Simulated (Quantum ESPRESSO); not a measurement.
# Strain and the band edges of LuBi (invented, zincblende type), part 2 of 3

What does a small strain do to the gap and valleys of LuBi (invented, zincblende type)? The cell was relaxed beforehand at this level; its volume lies 31.7 % under that of the starting entry.

Quantum ESPRESSO 7.5; DFT PBEsol, scalar-relativistic, plane waves, PseudoDojo norm-conserving pseudopotentials.

So far. Step 6 (Ground state of the strained cell: uniform, -1 %): The run ends at a pressure of 1.18 GPa. Step 8 (Ground state of the strained cell: along z, +1 %): The run ends at a pressure of -0.36 GPa.

## (9) Strained cell: along z, +1 %

bands.in

```
 &control
  verbosity = 'high'
    calculation='bands',
    prefix='x',
    outdir='./tmp',
    pseudo_dir='./pseudo',
 /
 &system
  nbnd = 27
    ibrav=0,
    nat=2,
    ntyp=2,
    ecutwfc=100.0,
    occupations='fixed',
 /
 &electrons
  diago_full_acc = .true.
  diago_thr_init = 1.0d-9
    conv_thr=1.0d-10,
    mixing_beta=0.7,
    electron_maxstep=100,
 /
ATOMIC_SPECIES
 Lu    174.9668  Lu.upf
 Bi    208.9804  Bi.upf
CELL_PARAMETERS angstrom
     0.000000000    3.436523609    3.470888845
     3.436523609    0.000000000    3.470888845
     3.436523609    3.436523609    0.000000000
ATOMIC_POSITIONS crystal
 Lu     0.000000000   0.000000000   0.000000000
 Bi     0.250000000   0.250000000   0.250000000
K_POINTS crystal
 7
   0.000000000  0.500000000  0.500000000 1
   0.500000000  0.000000000  0.500000000 1
   0.500000000  0.500000000  0.000000000 1
   0.000000000  0.000000000  0.000000000 1
   0.000000000  0.500000000  0.500000000 1
   0.500000000  0.000000000  0.500000000 1
   0.500000000  0.500000000  0.000000000 1
```

On the command line:

```
$ OMP_NUM_THREADS=1 mpirun -n 4 pw.x -nk 4 -in bands.in > bands.out
```

What it wrote:

```text
[banner, memory and clock lines left out]
Program PWSCF v.7.5

     Atomic positions and unit cell read from directory:
     ./tmp/x.save/

     Message from routine setup:
     using ibrav=0 with symmetry is DISCOURAGED, use correct ibrav instead

     G-vector sticks info

     bravais-lattice index     =            0
     lattice parameter (alat)  =       9.2301  a.u.
     unit-cell volume          =     553.2303 (a.u.)^3
     number of atoms/cell      =            2
     number of atomic types    =            2
     number of electrons       =        40.00
[...]
11.2708  14.3730  15.1551

          k = 0.0000 0.0000 0.7036 (  9376 PWs)   bands (ev):

[...]
11.2636  14.3785  15.1716

          k = 0.0000 0.0000 0.0000 (  9369 PWs)   bands (ev):

[...]
14.2175  14.2175  14.4459

     [... levels at further points cut ...]
          k = 0.0000 0.0000 0.7036 (  9376 PWs)   bands (ev):

[...]
-13.2606  -1.5416   2.7463   2.7463   2.7542   2.7542   2.7578   2.7581
     2.7601   5.1258   7.5058   7.5058   8.9002   9.8327  11.0429  11.2636
    11.2636  14.3785  15.1716

     XML data file, pseudopotentials, collected wavefunctions
```

Run time: 4.7 s. Hardware: 4 MPI ranks of Arm Neoverse V1, shared host; peak memory 0.25 GiB; 18 s of CPU time.

From the highest filled level of the list; bands 1 to 20 are filled. Levels at the listed points:

```
 k1   k2   k3  band 18 (eV)  band 19 (eV)  band 20 (eV)  band 21 (eV)  band 22 (eV)  band 23 (eV)
  0  0.5  0.5        -2.345       -0.0469       -0.0351          1.41         2.308         3.533
0.5    0  0.5        -2.345       -0.0469       -0.0351          1.41         2.308         3.533
0.5  0.5    0         -2.38             0             0         1.394         2.327         3.537
  0    0    0       -0.4044        -0.387        -0.387         1.744          3.01         3.057
  0  0.5  0.5        -2.345       -0.0469       -0.0351          1.41         2.308         3.533
0.5    0  0.5        -2.345       -0.0469       -0.0351          1.41         2.308         3.533
0.5  0.5    0         -2.38             0             0         1.394         2.327         3.537
```

## (10) Ground state of the strained cell: along z, -1 %

The opposite sign, so that central differences cancel the even orders.

The cell differs from the one that the last finished run ended in (a 4.884 → 4.836 Å, b 4.884 → 4.836 Å, α 60.2 → 59.8°, β 60.2 → 59.8°, γ 59.7 → 60.3°).

scf.in

```
 &control
    calculation='scf',
    prefix='x',
    outdir='./tmp',
    pseudo_dir='./pseudo',
    tprnfor=.true.,
    tstress=.true.,
 /
 &system
    ibrav=0,
    nat=2,
    ntyp=2,
    ecutwfc=100.0,
    occupations='fixed',
    nbnd=22,
 /
 &electrons
    conv_thr=1.0d-10,
    mixing_beta=0.7,
    electron_maxstep=100,
 /
ATOMIC_SPECIES
 Lu    174.9668  Lu.upf
 Bi    208.9804  Bi.upf
CELL_PARAMETERS angstrom
     0.000000000    3.436523609    3.402158373
     3.436523609    0.000000000    3.402158373
     3.436523609    3.436523609    0.000000000
ATOMIC_POSITIONS crystal
 Lu     0.000000000   0.000000000   0.000000000
 Bi     0.250000000   0.250000000   0.250000000
K_POINTS automatic
 6 6 6 0 0 0
```

On the command line:

```
$ OMP_NUM_THREADS=1 mpirun -n 4 pw.x -nk 4 -in scf.in > scf.out
```

What it wrote:

```text
[banner, memory and clock lines left out]
Program PWSCF v.7.5

     Message from routine setup:
     using ibrav=0 with symmetry is DISCOURAGED, use correct ibrav instead

     G-vector sticks info

     bravais-lattice index     =            0
     lattice parameter (alat)  =       9.1382  a.u.
     unit-cell volume          =     542.2753 (a.u.)^3
     number of atoms/cell      =            2
     number of atomic types    =            2
     number of electrons       =        40.00
[...]
atom    2 type  2   force =     0.00000000    0.00000000   -0.00000000

     Total force =     0.000000     Total SCF correction =     0.000000

     Computing stress (Cartesian axis) and pressure

          total   stress  (Ry/bohr**3)                   (kbar)     P=        3.78
[...]
0.00000000   0.00002529   0.00000000            0.00        3.72        0.00
   0.00000000   0.00000000   0.00002647            0.00        0.00        3.89

     XML data file, charge density, pseudopotentials, collected wavefunctions
[key lines of the parts left out:]
!    total energy              =    -656.80295874 Ry
convergence has been achieved in  10 iterations
```

It took 36 s on 4 MPI ranks; peak memory 0.25 GiB; 2.4 min of CPU time.

The run ends at a pressure of 0.38 GPa.

## (11) Strained cell: along z, -1 %

bands.in: that of step 9 with these lines changed.

```diff
@@ -26,4 +26,4 @@
 CELL_PARAMETERS angstrom
-     0.000000000    3.436523609    3.470888845
-     3.436523609    0.000000000    3.470888845
+     0.000000000    3.436523609    3.402158373
+     3.436523609    0.000000000    3.402158373
      3.436523609    3.436523609    0.000000000
```

On the command line:

```
$ OMP_NUM_THREADS=1 mpirun -n 4 pw.x -nk 4 -in bands.in > bands.out
```

What it wrote:

```text
[banner, memory and clock lines left out]
Program PWSCF v.7.5

     Atomic positions and unit cell read from directory:
     ./tmp/x.save/

     Message from routine setup:
     using ibrav=0 with symmetry is DISCOURAGED, use correct ibrav instead

     G-vector sticks info

     bravais-lattice index     =            0
     lattice parameter (alat)  =       9.1382  a.u.
     unit-cell volume          =     542.2753 (a.u.)^3
     number of atoms/cell      =            2
     number of atomic types    =            2
     number of electrons       =        40.00
[...]
11.5458  14.7608  15.5150

          k = 0.0000 0.0000 0.7107 (  9160 PWs)   bands (ev):

[...]
11.5351  14.7550  15.4981

          k = 0.0000 0.0000 0.0000 (  9217 PWs)   bands (ev):

[...]
14.4975  14.5444  14.8323

     [... levels at further points cut ...]
          k = 0.0000 0.0000 0.7107 (  9160 PWs)   bands (ev):

[...]
-13.0425  -1.3247   3.0345   3.0345   3.0445   3.0450   3.0450   3.0456
     3.0483   5.3659   7.6874   7.6874   9.1342  10.0742  11.3025  11.5351
    11.5351  14.7550  15.4981

     XML data file, pseudopotentials, collected wavefunctions
```

Run time: 4.9 s. Hardware: 4 MPI ranks; peak memory 0.25 GiB.

From the highest filled level of the list; bands 1 to 20 are filled. Levels at the listed points:

```
 k1   k2   k3  band 18 (eV)  band 19 (eV)  band 20 (eV)  band 21 (eV)  band 22 (eV)  band 23 (eV)
  0  0.5  0.5        -2.405       -0.0117             0         1.383         2.357         3.573
0.5    0  0.5        -2.405       -0.0117             0         1.383         2.357         3.573
0.5  0.5    0        -2.369       -0.0476       -0.0476         1.399         2.339         3.567
  0    0    0       -0.4153       -0.4153       -0.3984         1.823         3.037         3.087
  0  0.5  0.5        -2.405       -0.0117             0         1.383         2.357         3.573
0.5    0  0.5        -2.405       -0.0117             0         1.383         2.357         3.573
0.5  0.5    0        -2.369       -0.0476       -0.0476         1.399         2.339         3.567
```

## (12) Ground state of the strained cell: shear along [111], +1 %

A shear along [111] gives the trigonal potential and C44. The ions follow it, since the sublattices can shift against each other.

The cell differs from the one that the last finished run ended in (a 4.836 → 4.909 Å, b 4.836 → 4.909 Å, c 4.860 → 4.909 Å, α 59.8 → 58.7°, β 59.8 → 58.7°, γ 60.3 → 58.7°).

relax.in

```
 &control
    calculation='relax',
    prefix='x',
    outdir='./tmp',
    pseudo_dir='./pseudo',
    tprnfor=.true.,
    tstress=.true.,
    forc_conv_thr=1.5d-04,
    etot_conv_thr=1.0d-06,
    nstep=40,
 /
 &system
    ibrav=0,
    nat=2,
    ntyp=2,
    ecutwfc=100.0,
    occupations='fixed',
    nbnd=22,
 /
 &electrons
    conv_thr=1.0d-10,
    mixing_beta=0.7,
    electron_maxstep=100,
 /
 &ions
 /
ATOMIC_SPECIES
 Lu    174.9668  Lu.upf
 Bi    208.9804  Bi.upf
CELL_PARAMETERS angstrom
     0.068730472    3.470888845    3.470888845
     3.470888845    0.068730472    3.470888845
     3.470888845    3.470888845    0.068730472
ATOMIC_POSITIONS crystal
 Lu     0.000000000   0.000000000   0.000000000
 Bi     0.250000000   0.250000000   0.250000000
K_POINTS automatic
 6 6 6 0 0 0
```

On the command line:

```
$ OMP_NUM_THREADS=1 mpirun -n 4 pw.x -nk 4 -in relax.in > relax.out
```

What it wrote:

```text
[banner, memory and clock lines left out]
Program PWSCF v.7.5

     Message from routine setup:
     using ibrav=0 with symmetry is DISCOURAGED, use correct ibrav instead

     G-vector sticks info

     bravais-lattice index     =            0
     lattice parameter (alat)  =       9.2768  a.u.
     unit-cell volume          =     547.5896 (a.u.)^3
     number of atoms/cell      =            2
     number of atomic types    =            2
     number of electrons       =        40.00
[...]
Gradient error          =      2.8E-06 Ry/Bohr

     bfgs converged in   6 scf cycles and   5 bfgs steps
     (criteria: energy <  1.0E-06 Ry, force <  1.5E-04 Ry/Bohr)

     End of BFGS Geometry Optimization

     Final energy             =    -656.8029136120 Ry

     File ./tmp/x.bfgs deleted, as requested
Begin final coordinates

ATOMIC_POSITIONS (crystal)
Lu               0.0022599213        0.0022599213        0.0022599213
Bi               0.2477400787        0.2477400787        0.2477400787
End final coordinates

     XML data file, charge density, pseudopotentials, collected wavefunctions
[key lines of the parts left out:]
!    total energy              =    -656.80291361 Ry
convergence has been achieved in   6 iterations
```

The job ended after 2.9 min (4 MPI ranks; peak memory 0.25 GiB).

The relaxation ends 3.9 meV an atom lower, with a largest force of 1.3e-4 eV/Å.

## (13) Strained cell: shear along [111], +1 %

bands.in: that of step 11 with these lines changed.

```diff
@@ -22,3 +22,3 @@
  /
-ATOMIC_SPECIES
+ ATOMIC_SPECIES
  Lu    174.9668  Lu.upf
@@ -26,8 +26,8 @@
 CELL_PARAMETERS angstrom
-     0.000000000    3.436523609    3.402158373
-     3.436523609    0.000000000    3.402158373
-     3.436523609    3.436523609    0.000000000
+     0.068730472    3.470888845    3.470888845
+     3.470888845    0.068730472    3.470888845
+     3.470888845    3.470888845    0.068730472
 ATOMIC_POSITIONS crystal
- Lu     0.000000000   0.000000000   0.000000000
- Bi     0.250000000   0.250000000   0.250000000
+ Lu     0.002259921   0.002259921   0.002259921
+ Bi     0.247740079   0.247740079   0.247740079
 K_POINTS crystal
```

On the command line:

```
$ OMP_NUM_THREADS=1 mpirun -n 4 pw.x -nk 4 -in bands.in > bands.out
```

What it wrote:

```text
[banner, memory and clock lines left out]
Program PWSCF v.7.5

     Atomic positions and unit cell read from directory:
     ./tmp/x.save/

     Message from routine setup:
     using ibrav=0 with symmetry is DISCOURAGED, use correct ibrav instead

     G-vector sticks info

     bravais-lattice index     =            0
     lattice parameter (alat)  =       9.2768  a.u.
     unit-cell volume          =     547.5896 (a.u.)^3
     number of atoms/cell      =            2
     number of atomic types    =            2
     number of electrons       =        40.00
[...]
11.4304  14.5616  15.3327

          k =-0.0071-0.0071 0.7144 (  9252 PWs)   bands (ev):

[...]
11.4304  14.5616  15.3327

          k = 0.0000 0.0000 0.0000 (  9277 PWs)   bands (ev):

[...]
14.3173  14.3173  14.5243

     [... levels at further points cut ...]
          k =-0.0071-0.0071 0.7144 (  9252 PWs)   bands (ev):

[...]
-13.1464  -1.4278   2.8925   2.8942   2.9006   2.9022   2.9047   2.9050
     2.9074   5.2499   7.5256   7.6718   9.0199   9.9598  11.1758  11.3836
    11.4304  14.5616  15.3327

     XML data file, pseudopotentials, collected wavefunctions
```

Run time: 4.7 s. Hardware: 4 MPI ranks; peak memory 0.25 GiB; 18 s of CPU time.

From the highest filled level of the list; bands 1 to 20 are filled. Levels at the listed points:

```
 k1   k2   k3  band 18 (eV)  band 19 (eV)  band 20 (eV)  band 21 (eV)  band 22 (eV)  band 23 (eV)
  0  0.5  0.5        -2.422       -0.1461             0         1.348         2.288         3.504
0.5    0  0.5        -2.422       -0.1461             0         1.348         2.288         3.504
0.5  0.5    0        -2.422       -0.1461             0         1.348         2.288         3.504
  0    0    0       -0.5603       -0.3868       -0.3868          1.73         2.999         2.999
  0  0.5  0.5        -2.422       -0.1461             0         1.348         2.288         3.504
0.5    0  0.5        -2.422       -0.1461             0         1.348         2.288         3.504
0.5  0.5    0        -2.422       -0.1461             0         1.348         2.288         3.504
```

## (14) Ground state of the strained cell: shear along [111], -1 %

The same strain reversed: the difference of the two runs gives the linear term.

The cell differs from the one that the last finished run ended in (a 4.909 → 4.812 Å, b 4.909 → 4.812 Å, c 4.909 → 4.812 Å, α 58.7 → 61.3°, β 58.7 → 61.3°, γ 58.7 → 61.3°).

relax.in: that of step 12 with these lines changed.

```diff
@@ -30,5 +30,5 @@
 CELL_PARAMETERS angstrom
-     0.068730472    3.470888845    3.470888845
-     3.470888845    0.068730472    3.470888845
-     3.470888845    3.470888845    0.068730472
+    -0.068730472    3.402158373    3.402158373
+     3.402158373   -0.068730472    3.402158373
+     3.402158373    3.402158373   -0.068730472
 ATOMIC_POSITIONS crystal
```

On the command line:

```
$ OMP_NUM_THREADS=1 mpirun -n 4 pw.x -nk 4 -in relax.in > relax.out
```

What it wrote:

```text
[banner, memory and clock lines left out]
Program PWSCF v.7.5

     Message from routine setup:
     using ibrav=0 with symmetry is DISCOURAGED, use correct ibrav instead

     G-vector sticks info

     bravais-lattice index     =            0
     lattice parameter (alat)  =       9.0931  a.u.
     unit-cell volume          =     547.5874 (a.u.)^3
     number of atoms/cell      =            2
     number of atomic types    =            2
     number of electrons       =        40.00
[...]
Gradient error          =      4.7E-06 Ry/Bohr

     bfgs converged in   6 scf cycles and   5 bfgs steps
     (criteria: energy <  1.0E-06 Ry, force <  1.5E-04 Ry/Bohr)

     End of BFGS Geometry Optimization

     Final energy             =    -656.8029367574 Ry

     File ./tmp/x.bfgs deleted, as requested
Begin final coordinates

ATOMIC_POSITIONS (crystal)
Lu              -0.0024969644       -0.0024969644       -0.0024969644
Bi               0.2524969644        0.2524969644        0.2524969644
End final coordinates

     XML data file, charge density, pseudopotentials, collected wavefunctions
[key lines of the parts left out:]
!    total energy              =    -656.80293676 Ry
convergence has been achieved in   6 iterations
```

Elapsed: 2.8 min, on 4 MPI ranks; peak memory 0.25 GiB; 11 min of CPU time.

The relaxation ends 4.5 meV an atom lower, with a largest force of 2.1e-4 eV/Å.

[end of part 2 of 3]

[Launcher and loader lines and one remark on files are left out of these logs.]

[Logs are printed without paths, hosts, clocks, repeated set-up lines and the standing remarks that a program may print on its own settings, such as how far it seeks lower states.]

[Hosts, paths, dates, database ids (printed as entryN), source tags and the programs' standing remarks are cut or masked in the printed files.]
